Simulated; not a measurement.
# The 1T-VF2 bilayer (AA) between two gates, part 3 of 3

How do the bands of the 1T-VF2 bilayer (AA) follow a displacement field between two gates?

Plane-wave DFT, PBE-D3(BJ), built-in PAW.

So far. Step 7 (Gated layer, displacement field 4.34 V/nm): There is no gap.

## 8. The series together

This step: plane-wave DFT, PBE-D3(BJ), built-in PAW; response to a displacement field between two gates.

The potential behind each gate is read from every run and counted from the uncharged case.

This step gave:

* electrostatic distance between the gates: 11.49 Å
* geometric distance between the gates: 20.00 Å

Electron's potential behind the upper gate less behind the lower, less the value without field. Step of the electron's potential energy between the gates against displacement field D/eps0:

```csv
displacement field D/eps0 (V/nm),step of the electron's potential energy between the gates (eV)
0.00,0
0.54,0.624
1.09,1.25
2.17,2.50
4.34,4.99
```

By hand: 4.34 V/nm over the 20.00 Å between the sheets would give 8.69 V in vacuum; the run has 4.99 V, as over 11.49 Å.

## 9. Varying the input

This step: plane-wave DFT, PBE-D3(BJ), built-in PAW.

An input spoilt on purpose, to show how the run answers: it repeats the earlier run at 0.543 V/nm with kpoints.mp_grid.grid from [30, 30, 1] to [0, 30, 1], and scf.max_iter set to 75.

The input, input.yaml:

```yaml
crystal:
  lattice:
    - [2.6579402776, 0.0, 0.0]
    - [-1.3289701388, 2.3018438021, 0.0]
    - [0.0, 0.0, 45.6045342398]
  atoms:
    - { symbol: F, position: [0.6666666667, 0.3333333333, 0.4122397107] }
    - { symbol: V, position: [0.0, 0.0, 0.4421775072] }
    - { symbol: F, position: [0.3333333333, 0.6666666667, 0.4720246556] }
    - { symbol: F, position: [0.6666666667, 0.3333333333, 0.5279753444] }
    - { symbol: V, position: [0.0, 0.0, 0.5578224928] }
    - { symbol: F, position: [0.3333333333, 0.6666666667, 0.5877602893] }
  periodic: [true, true, false]
  symmetry: { detect: true }
kpoints:
  mp_grid: { grid: [0, 30, 1] }
  band_path:
    path: [[0, 0, 0], [0.5, 0, 0], [0.33333333, 0.33333333, 0], [0, 0, 0]]
    npoints: 16
hamiltonian:
  xc: pbe
  dispersion: d3bj
scf:
  occupations: { method: fermi_dirac, width: 0.02585 }
  convergence: { dr2_threshold: 1.0e-10 }
  max_iter: 75
output:
  forces: true
  eigenvalues: true
  write_potential: true
  write_density: true
  volumetric_format: npy
external_charges:
  - { charge: 0, barrier: 10, axis: 3, height: 31.305, sigma: 0.25 }
  - { charge: -0.001835, axis: 3, height: 32.805, sigma: 0.5 }
  - { charge: 0, barrier: 10, axis: 3, height: 14.3, sigma: 0.25 }
  - { charge: 0.001835, axis: 3, height: 12.8, sigma: 0.5 }
```

Run with:

```console
dft run input.yaml --threads 4 --pin off --max-ram 6144MiB --backend cpu --events-out ev --progress --plain --runs-dir out
```

Numbers of over 12 decimals in the logs are rounded to 6 here.

The log of the run:

```text
Error: invalid value for `kpoints.mp_grid.grid`: each dimension must be in 1..=255
```

Elapsed: 0.05 s, on 4 threads of Arm Neoverse V1, shared host; peak memory 0.077 GiB.

The program refused the input before any cycle.

The program's message: “Error: invalid value for `kpoints.mp_grid.grid`: each dimension must be in 1..=255”

The fault put into the input: a zero in the mesh.

## 10. A changed input: crystal.symmetry = {"detect": false}

Another changed input: it repeats the earlier run at 0.543 V/nm with crystal.symmetry from detect: true to detect: false.

Changes to input.yaml since step 9:

```diff
@@ -13,5 +13,5 @@
   periodic: [true, true, false]
-  symmetry: { detect: true }
+  symmetry: { detect: false }
 kpoints:
-  mp_grid: { grid: [0, 30, 1] }
+  mp_grid: { grid: [30, 30, 1] }
   band_path:
@@ -25,3 +25,2 @@
   convergence: { dr2_threshold: 1.0e-10 }
-  max_iter: 75
 output:
```

The log of the run:

```text
[...]
Crystal: 6 atoms, lattice volume = 279.016 Å³
Basis set: ecut = 420 eV, 5583 PW (Γ), exchange–correlation on 36×36×640 points (8 copies of the dense FFT grid, shifted against one another)
Bands: 33, of which v1, the nominal top of the filled ones, is band 27 counted from 1 (26 counted from 0)
Symmetry: 1 space group operations
k-points: 452 of 900 (time reversal used)
[...]
SCF iter   1: F=—  HF=-9062.590380 eV  |F-HF|=—  |Δ(HF+E_count)|=         —  Δρ=5.06e-2  dr2=5.06e0  ethr=3.10e-3  ⟨swp⟩=15.3  Hψ=121748  notcnv=0
[...]
SCF iter  11: F=-9061.362544 eV  HF=-9061.362544 eV  |F-HF|=2.04e-10  |Δ(HF+E_count)|=   4.71e-9  Δρ=1.16e-7  dr2=3.12e-11  ethr=1.00e-12  ⟨swp⟩=20.6  Hψ=159751  notcnv=0
SCF 1 converged in 11 iterations: F = -9061.362544 eV  dr2 = 3.12e-11
[...]
SCF converged after 11 iterations
Free energy (F): -9061.362544 eV
[...]
Internal energy: -9061.356248 eV  (E = F + TS)
E sigma→0 (E₀):  -9061.359396 eV
Entropy (-TS):   -0.006295 eV (-1.049 meV/atom)
Fermi energy:    -5.405810 eV
[...]
--- Forces (eV/Å), atoms and charges each counted from 1 ---
  atom   1  F      0.00000000     0.00000000    -0.00794562
  atom   2  V      0.00000000     0.00000001     0.01427631
  atom   3  F     -0.00000000    -0.00000000    -0.00801016
  atom   4  F      0.00000000     0.00000000     0.00681843
  atom   5  V     -0.00000000    -0.00000000     0.01692486
  atom   6  F     -0.00000000    -0.00000000    -0.02206215
  external charge   1     0.00000000     0.00000000     0.00001196
  external charge   2     0.00000000     0.00000000    -0.00004992
  external charge   3     0.00000000     0.00000000    -0.00001361
  external charge   4     0.00000000     0.00000000     0.00004967
  max |Σ_I F_I| component, the external charges' with the atoms': 2.41e-7 eV/Å
--- Band table (eV; the first three rows and the last of 452) ---
  k-point 0: bands = [... 23 lower, -10.8402, -7.1105, -6.9756, -5.6534, -5.6534, -5.6517, -5.6517, -3.8339, ... 2 higher]
  k-point 1: bands = [... 23 lower, -10.8507, -7.0937, -6.9605, -5.6732, -5.6713, -5.6340, -5.6322, -3.8430, ... 2 higher]
  k-point 2: bands = [... 23 lower, -10.8807, -7.0453, -6.9176, -5.7289, -5.7255, -5.5760, -5.5741, -3.8780, ... 2 higher]
  k-point 451: bands = [... 23 lower, -11.3752, -7.7554, -7.7313, -3.7974, -3.7832, -3.7141, -3.7065, -3.5115, ... 2 higher]
```

The job ended after 3 min (4 threads; peak memory 2.7 GiB).

This step gave:

| Quantity | Value |
| --- | --- |
| energy at zero smearing | -9061.3594 eV |
| potential beyond the upper barrier and gate, less the barrier, from the Fermi level | 5.718 eV |

Electronic bands along the path, in eV, zero at the Fermi level:

```csv
point,band 24,band 25,band 26,band 27,band 28,band 29,band 30,band 31
Γ,-5.43,-1.70,-1.57,-0.25,-0.25,-0.25,-0.25,1.57
halfway,-5.80,-1.62,-1.59,-0.13,-0.08,0.72,0.72,1.45
M,-5.97,-2.35,-2.33,1.61,1.62,1.69,1.70,1.89
halfway,-6.57,-1.59,-1.56,1.02,1.04,1.42,1.43,1.97
K,-6.98,-0.15,-0.15,-0.13,-0.12,1.07,1.07,1.99
halfway,-6.08,-0.99,-0.96,-0.90,-0.86,1.24,1.25,1.62
Γ,-5.43,-1.70,-1.57,-0.25,-0.25,-0.25,-0.25,1.57
```

```csv
quantity,this run,earlier run,difference
"potential beyond the upper barrier and gate, less the barrier, from the Fermi level (eV)",5.718,5.718,0
```

Nothing in the table moves by 0.01 in its unit.

## 11. Results

| Property | Result |
| --- | --- |
| gap with uncharged gates | none |
| electrostatic distance between the gates | 11.5 Å |
| geometric distance between the gates | 20.0 Å |
| gap at 4.34 V/nm | none |

In words: The stack has no gap, with or without a field of 4.3 V/nm. The layers screen the field: the voltage is that of a vacuum gap 8.5 Å narrower than the real distance. The gates are charged sheets behind model barriers, not atoms. Gaps are the smaller of those on the path and on the mesh; band edges between these points would make them smaller still. The first relaxation ran with spin and lost its moment, and the later runs have none; other magnetic states were not tried.

[Logs are printed without paths, hosts, clocks, repeated set-up lines and the standing remarks that a program may print on its own settings, such as how far it seeks lower states.]

[Hosts, paths, dates, database ids (printed as entryN), source tags and the programs' standing remarks are cut or masked in the printed files.]

[Maps of the electrostatic potential energy from the program leave out the sawtooth potential of an applied field or a dipole correction, so their vacuum need not be flat; planar profiles and work functions include it.]
